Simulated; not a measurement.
# Formation energy and levels of the self-interstitial N_i (6-fold void) in Al3GaN4 (Pm)

Wanted: the transition levels of a self-interstitial in Al3GaN4 (Pm), from a cell of 96 host atoms with 1 N put in.

Program: an electronic-structure code. Level of theory: place-levels on PBEsol runs: charge-transition levels and formation energies with image-charge correction and potential alignment at the atomic sites. Results are calculated unless marked as measured.

### Step 1. The starting structure

The cell holds 97 atoms: 36 Al, 12 Ga and 49 N. Cell: a = 10.087 Å, b = 9.390 Å, c = 10.836 Å, α = 90.0°, β = 90.0°, γ = 90.0°. It derives from Al3GaN4 (space group Pm). Nearest the centre at fractional (0.409, 0.288, 0.022): N97 at 0.00 Å, Al58 at 1.86 Å, Al67 at 1.86 Å, N24 at 1.86 Å, N15 at 1.86 Å, N54 at 2.03 Å, Al1 at 2.07 Å, Al74 at 2.47 Å.

Screening for the image-charge correction: ε∞ = (4.99, 4.79, 4.80), ε0 = (9.98, 8.63, 8.67), from a response run on this crystal (DFPT, PBEsol) at that run's own cell.

The cell's shortest repeat is 9.4 Å.

### Step 2. Charge states

Levels follow from differences of total energies between charge states, each relaxed by itself.

Each atom starts 0.05 Å or so off its site in a random direction. Forces are taken at one point at (¼, ¼, ¼). The cell holds 3 electrons more than the neutral one, with a uniform background that keeps it neutral on the whole.

The sampling was tested on the host first: at the k-points planned (1x1x1 shifted 0.25 0.25 0.25) its energy lies 0.000 eV an atom from the dense-mesh value, under the bound of 0.02 eV set for this test; that bounds the host's error, not the defect's.

One state's input; the others differ in charge, spin, start and seed, and in occupations where the table says so.

qm3.relax/input.yaml reads:

```yaml
crystal:
  lattice:
    - [5.04346018, 0.0, 0.00012639]
    - [0.0, 3.13005226, 0.0]
    - [-0.00322408, 0.0, 5.41800952]
  atoms:
    - { symbol: Al, position: [0.50022857, 0.5, 0.16733093] }
    - { symbol: Al, position: [0.00091951, 0.5, 0.83480524] }
    - { symbol: Al, position: [0.00108727, 0.0, 0.33169215] }
    - { symbol: Ga, position: [0.49941951, 0.0, 0.66620202] }
    - { symbol: "N", position: [0.11117457, 0.0, 0.66632662] }
    - { symbol: "N", position: [0.12245535, 0.5, 0.16715505] }
    - { symbol: "N", position: [0.6251239, 0.5, 0.84019356] }
    - { symbol: "N", position: [0.62319033, 0.0, 0.32629544] }
  supercell: [2, 3, 2]
  defects:
    - { interstitial: { symbol: "N", position: [0.408744, 0.288057, 0.022429] } }
total_charge: -3
basis:
  ecutwfc: 420
  xc_grid: 2
hamiltonian:
  xc: pbesol
kpoints:
  mp_grid: { grid: [1, 1, 1], shift: [0.25, 0.25, 0.25] }
scf:
  occupations: { method: fixed }
  max_iter: 100
output:
  forces: true
  charged_corrections: { epsilon: [4.99, 4.79, 4.8], static_epsilon: [9.98, 8.63, 8.67] }
relax:
  f_tol: 0.02
  max_steps: 80
  random_displacement: { amplitude: 0.05, seed: 6006 }
checkpoint:
  write: "../qm3.relax.run"
  compress: false
  write_wavefunctions: true
  write_every: 100000
```

Run with:

```console
dft run input.yaml --threads 4 --pin off --max-ram 14131MiB --backend cpu --events-out ev --progress --plain --runs-dir out
```

The relaxed structure is kept and the sampling changed to a 2×2×2 shifted mesh.

The run of this state that the levels use, under PBEsol:

qm3.point/input.yaml reads:

```yaml
crystal:
  checkpoint: "../qm3.relax.run"
  host: checkpoint
total_charge: -3
basis:
  ecutwfc: 420
  xc_grid: 2
hamiltonian:
  xc: pbesol
kpoints:
  mp_grid: { grid: [2, 2, 2], shift: [0.5, 0.5, 0.5] }
scf:
  occupations: { method: fermi_dirac, width: 0.01 }
  max_iter: 100
output:
  forces: true
  eigenvalues: true
  charged_corrections:
    epsilon: [4.99, 4.79, 4.8]
    static_epsilon: [9.98, 8.63, 8.67]
    defect_position: [0.408744, 0.288057, 0.022429]
  eigenstates: { localisation: true }
  populations: true
checkpoint:
  read: "../qm3.relax.run"
  write: "../qm3.point.run"
  compress: false
  write_wavefunctions: false
  write_every: 100000
```

Relaxations under PBEsol at one point at (¼, ¼, ¼); times on 4 threads of Intel Xeon Platinum 8488C (Sapphire Rapids), shared host:

```csv
charge,moment (μB),occupations,outcome,steps,largest displacement against the far atoms (Å),time
−3,0,fixed,converged,8,0.47,76 s
−3,2,fixed,converged,9,0.35,3.1 min
−2,1,fixed,converged,12,0.34,3.8 min
−1,0,fixed,converged,18,1.37,2.5 min
−1,2,fixed,converged,23,0.44,7.1 min
0,1,fixed,converged,16,1.43,5.7 min
+1,0,fixed,converged,19,1.33,3.2 min
+1,2,fixed,converged,12,1.42,3.5 min
```

Single points under PBEsol at a 2×2×2 shifted mesh; times on 4 threads of Intel Xeon Platinum 8488C (Sapphire Rapids), shared host:

```csv
charge,moment (μB),occupations,outcome,time
−3,0,fermi-dirac,converged,67 s
−3,2,fermi-dirac,converged,2.4 min
−2,1,fermi-dirac,converged,2.2 min
−1,0,fermi-dirac,converged,70 s
−1,2,fermi-dirac,converged,2.4 min
0,1,fermi-dirac,converged,2.4 min
+1,0,fermi-dirac,converged,73 s
+1,2,fermi-dirac,converged,2.3 min
```

Distances (Å) from N97 to the nearest atoms after relaxation with PBEsol:

```csv
charge,moment (μB),1.,2.,3.,4.,5.,6.
−3,0,Al 1.87,Al 1.93,Al 1.93,Al 2.02,Al 2.02,N 2.27
−3,2,Al 1.82,Al 1.83,Al 1.94,Al 2.03,N 2.25,N 2.32
−2,1,Al 1.82,Al 1.83,Al 1.94,Al 2.04,N 2.26,N 2.32
−1,0,N 1.47,Al 1.76,Al 1.78,N 2.58,Ga 2.63,Ga 2.63
−1,2,Al 1.87,Al 1.88,Al 1.94,N 2.20,N 2.28,N 2.33
0,1,N 1.37,Al 1.83,Al 1.84,Ga 2.61,Ga 2.62,N 2.65
+1,0,N 1.28,Al 1.88,Al 1.90,Al 2.54,N 2.65,N 2.66
+1,2,N 1.27,Al 1.89,Al 1.89,N 2.64,Ga 2.67,Ga 2.68
```

### Step 3. place-levels, PBEsol

A charged cell interacts with its images and the background, and its potential has another zero than the host's. place-levels removes the first by a point-charge model, screened by the static dielectric constant since the ions have relaxed around the charge, and the second by comparing potentials at atoms far from the defect.

The host is a run of the defect-free crystal in the same cutoffs, grids and k-points, so that basis and sampling errors cancel in part in the differences. Its band edges come from a run of the primitive cell that searches the zone for them. The host is run in a cell of 48 atoms on a matching mesh. Chemical potentials are energies per atom of N (N2 molecule), run with the same functional and cutoff.

levels.point.yaml reads:

```yaml
host:
  run: host.point.run
  levels_from: { run: edges.point.run }
states: [qm3.point.run, qm3_M2.point.run, qm2_M1.point.run, qm1.point.run, qm1_M2.point.run, q0_M1.point.run, qp1.point.run, qp1_M2.point.run]
geometry_from:
  qm3.point.run: qm3.relax.run
  qm3_M2.point.run: qm3_M2.relax.run
  qm2_M1.point.run: qm2_M1.relax.run
  qm1.point.run: qm1.relax.run
  qm1_M2.point.run: qm1_M2.relax.run
  q0_M1.point.run: q0_M1.relax.run
  qp1.point.run: qp1.relax.run
  qp1_M2.point.run: qp1_M2.relax.run
  host.point.run: host.relax.run
chemical_potentials:
  "N":
    energy: -378.471758
    dataset: "<sha256 of the dataset>"
epsilon: [4.99, 4.79, 4.8]
static_epsilon: [9.98, 8.63, 8.67]
vertical:
  - { from: qm3.point.run, to: qm3.point_neutral.run }
  - { from: qm3_M2.point.run, to: qm3_M2.point_neutral.run }
  - { from: qm2_M1.point.run, to: qm2_M1.point_neutral.run }
  - { from: qm1.point.run, to: qm1.point_neutral.run }
  - { from: qm1_M2.point.run, to: qm1_M2.point_neutral.run }
  - { from: qp1.point.run, to: qp1.point_neutral.run }
  - { from: qp1_M2.point.run, to: qp1_M2.point_neutral.run }
```

Run with:

```console
dft place-levels levels.point.yaml -- --threads 4 --pin off --max-ram 14131MiB
```

Numbers of over 12 decimals in the logs are rounded to 6 here.

The log of the run:

```text
[... repeated set-up lines and file paths are left out, and long positions are rounded to six places ...]
(+1/0) 1.299 eV above the valence edge, 2.178 eV under the conduction edge
(0/-1) 2.067 eV above the valence edge, 1.410 eV under the conduction edge
(-1/-2) 4.810 eV above the valence edge, in the conduction band; not on the lower envelope
(-2/-3) 2.910 eV above the valence edge, 0.566 eV under the conduction edge; not on the lower envelope
(-1/-3) 3.860 eV above the valence edge, in the conduction band: charges between them are lowest nowhere
formation energy of charge +1: +3.172 eV with the Fermi level at the valence edge
formation energy of charge 0: +4.470 eV with the Fermi level at the valence edge
formation energy of charge -1: +6.537 eV with the Fermi level at the valence edge
formation energy of charge -2: +11.347 eV with the Fermi level at the valence edge
formation energy of charge -3: +14.258 eV with the Fermi level at the valence edge
vertical -3 to 0: no energy, since no alignment is typed
  the change from vertical[0].from (qm3.point.run) to vertical[0].to (qm3.point_neutral.run): by its potential at epsilon [4.99, 4.79, 4.8] it stands at 0.353 0.335 0.999, with an rms radius of about 3.3 Å (1.8 1.9 2.1 Å across the planes of the cell's [...]
vertical -3 to 0: no energy, since no alignment is typed
  the change from vertical[1].from (qm3_M2.point.run) to vertical[1].to (qm3_M2.point_neutral.run): by its potential at epsilon [4.99, 4.79, 4.8] it stands at 0.407 0.277 0.030, with an rms radius of about 4.0 Å (2.3 2.2 2.5 Å across the planes of the cell's [...]
vertical -2 to 0: no energy, since no alignment is typed
  the change from vertical[2].from (qm2_M1.point.run) to vertical[2].to (qm2_M1.point_neutral.run): by its potential at epsilon [4.99, 4.79, 4.8] it stands at 0.404 0.284 0.023, with an rms radius of about 3.0 Å (1.7 1.6 1.8 Å across the planes of the cell's [...]
vertical -1 to 0: no energy, since no alignment is typed
  the change from vertical[3].from (qm1.point.run) to vertical[3].to (qm1.point_neutral.run): by its potential at epsilon [4.99, 4.79, 4.8] it stands at 0.319 0.168 0.927, with an rms radius of about 1.9 Å (1.1 1.0 1.1 Å across the planes of the cell's [...]
vertical -1 to 0: no energy, since no alignment is typed
  the change from vertical[4].from (qm1_M2.point.run) to vertical[4].to (qm1_M2.point_neutral.run): by its potential at epsilon [4.99, 4.79, 4.8] it stands at 0.412 0.319 0.007, with an rms radius of about 2.9 Å (1.6 1.6 1.8 Å across the planes of the cell's [...]
vertical +1 to 0: no energy, since no alignment is typed
  the change from vertical[5].from (qp1.point.run) to vertical[5].to (qp1.point_neutral.run): by its potential at epsilon [4.99, 4.79, 4.8] it stands at 0.305 0.338 0.155, with an rms radius of about 1.8 Å (0.8 1.0 1.3 Å across the planes of the cell's [...]
vertical +1 to 0: no energy, since no alignment is typed
  the change from vertical[6].from (qp1_M2.point.run) to vertical[6].to (qp1_M2.point_neutral.run): by its potential at epsilon [4.99, 4.79, 4.8] it stands at 0.318 0.168 0.915, with an rms radius of about 1.7 Å (0.7 1.1 1.2 Å across the planes of the cell's [...]
  edges by pbesol of host.levels_from (edges.point.run), its mesh sampled to repeats of 27.09 Å (the valence edge +0.128 eV and the conduction edge -0.782 eV from those of the host's own run), gap 3.477 eV; the host is sampled to repeats of 27.56 Å
  the defect's cells are sampled to repeats of 27.56 Å, like sampling
  charge +1: -82471.2417 eV with its correction of +0.324 eV, at epsilon [9.98, 8.63, 8.67], aligned at sites: +0.0650 eV, mean over 53 atomic sites at or beyond 4.70 Å from the defect at [0.4087, 0.2881, 0.0224], with +0.002756 for the charge's moments and [...]
  charge 0: +0.000 eV for its dipole among its images, +0.000 omitted
  charge -1: -82452.5307 eV with its correction of +0.107 eV, at epsilon [9.98, 8.63, 8.67], aligned at sites: +0.1144 eV, mean over 53 atomic sites at or beyond 4.70 Å from the defect at [0.4087, 0.2881, 0.0224], with -0.000627 for the charge's moments and [...]
  charge -2: -82440.0481 eV with its correction of +0.636 eV, at epsilon [9.98, 8.63, 8.67], aligned at sites: +0.1253 eV, mean over 53 atomic sites at or beyond 4.70 Å from the defect at [0.4087, 0.2881, 0.0224], with +0.000000 for the charge's moments and [...]
  charge -3: -82429.4648 eV with its correction of +1.561 eV, at epsilon [9.98, 8.63, 8.67], aligned at sites: +0.1446 eV, mean over 53 atomic sites at or beyond 4.70 Å from the defect at [0.4087, 0.2881, 0.0224], with -0.000901 for the charge's moments and [...]
  charge +1: states[6] (qp1.point.run) stands 0.549 eV higher, with a moment of 0.00 μB against 2.00
  states[6] (qp1.point.run): levels filled in part (TS 0.006 eV): its energy is of no whole electron's
  charge -1: states[4] (qm1_M2.point.run) stands 2.420 eV higher, with a moment of 2.00 μB against 0.00
  charge -3: states[1] (qm3_M2.point.run) stands 2.106 eV higher, with a moment of 2.00 μB against 0.00
  of states[7] (qp1_M2.point.run): its displacements don't fall off away from the defect: farther atoms stand 0.023 Å off the host's places. [...]
  of states[5] (q0_M1.point.run): its displacements don't fall off away from the defect: farther atoms stand 0.022 Å off the host's places. [...]
  of states[2] (qm2_M1.point.run): it parts from the run at its places by a charge that spreads by about 1.6 Å along one vector (1.6 Å or more is wide), by its potential at epsilon [4.99, 4.79, 4.8], taken for that of held ions (one typed too small widens [...]
  of states[0] (qm3.point.run): it parts from the run at its places by a charge that spreads by about 1.9 Å along one vector (1.6 Å or more is wide), by its potential at epsilon [4.99, 4.79, 4.8], taken for that of held ions (one typed too small widens it), [...]
  of states[4] (qm1_M2.point.run): its displacements don't fall off away from the defect: farther atoms stand 0.021 Å off the host's places. [...]
  of states[1] (qm3_M2.point.run): it parts from the run at its places by a charge that spreads by about 2.2 Å along one vector (1.6 Å or more is wide), by its potential at epsilon [4.99, 4.79, 4.8], taken for that of held ions (one typed too small widens [...]
  of vertical[0].from (qm3.point.run): it parts from the run at its places by a charge that spreads by about 1.9 Å along one vector (1.6 Å or more is wide), by its potential at epsilon [4.99, 4.79, 4.8], taken for that of held ions (one typed too small widens [...]
  vertical[0].to (qm3.point_neutral.run): levels filled in part (TS 0.003 eV): its energy is of no whole electron's
  of vertical[1].from (qm3_M2.point.run): its displacements don't fall off away from the defect: farther atoms stand 0.036 Å off the host's places. [...]
  of vertical[1].to (qm3_M2.point_neutral.run): its displacements don't fall off away from the defect: farther atoms stand 0.036 Å off the host's places. [...]
  of vertical[2].from (qm2_M1.point.run): its displacements don't fall off away from the defect: farther atoms stand 0.035 Å off the host's places. [...]
  of vertical[2].to (qm2_M1.point_neutral.run): its displacements don't fall off away from the defect: farther atoms stand 0.035 Å off the host's places. [...]
  of vertical[4].from (qm1_M2.point.run): its displacements don't fall off away from the defect: farther atoms stand 0.021 Å off the host's places. [...]
  of vertical[4].to (qm1_M2.point_neutral.run): its displacements don't fall off away from the defect: farther atoms stand 0.021 Å off the host's places. [...]
  vertical[5].from (qp1.point.run): levels filled in part (TS 0.006 eV): its energy is of no whole electron's
  of vertical[6].from (qp1_M2.point.run): its displacements don't fall off away from the defect: farther atoms stand 0.023 Å off the host's places. [...]
  of vertical[6].to (qp1_M2.point_neutral.run): its displacements don't fall off away from the defect: farther atoms stand 0.023 Å off the host's places. [...]
```

It took 0.98 s on 4 threads of Intel Xeon Platinum 8488C (Sapphire Rapids), shared host.

(Continued in part 2 of 2.)

[Logs are printed without paths, hosts, clocks, repeated set-up lines and the standing remarks that a program may print on its own settings, such as how far it seeks lower states.]

[Hosts, paths, dates, database ids (printed as entryN), source tags and the programs' standing remarks are cut or masked in the printed files.]

[Where a table of states has a column of steps, it counts the stored structures, which are thinned; the runs took as many ionic steps or more.]

[A defect's name tells the site on which it was built; relaxed atoms can leave that site.]

[For some hosts the program warned that the k-mesh of the response run may be too coarse for force constants and the static dielectric constant; such warnings are not shown here.]
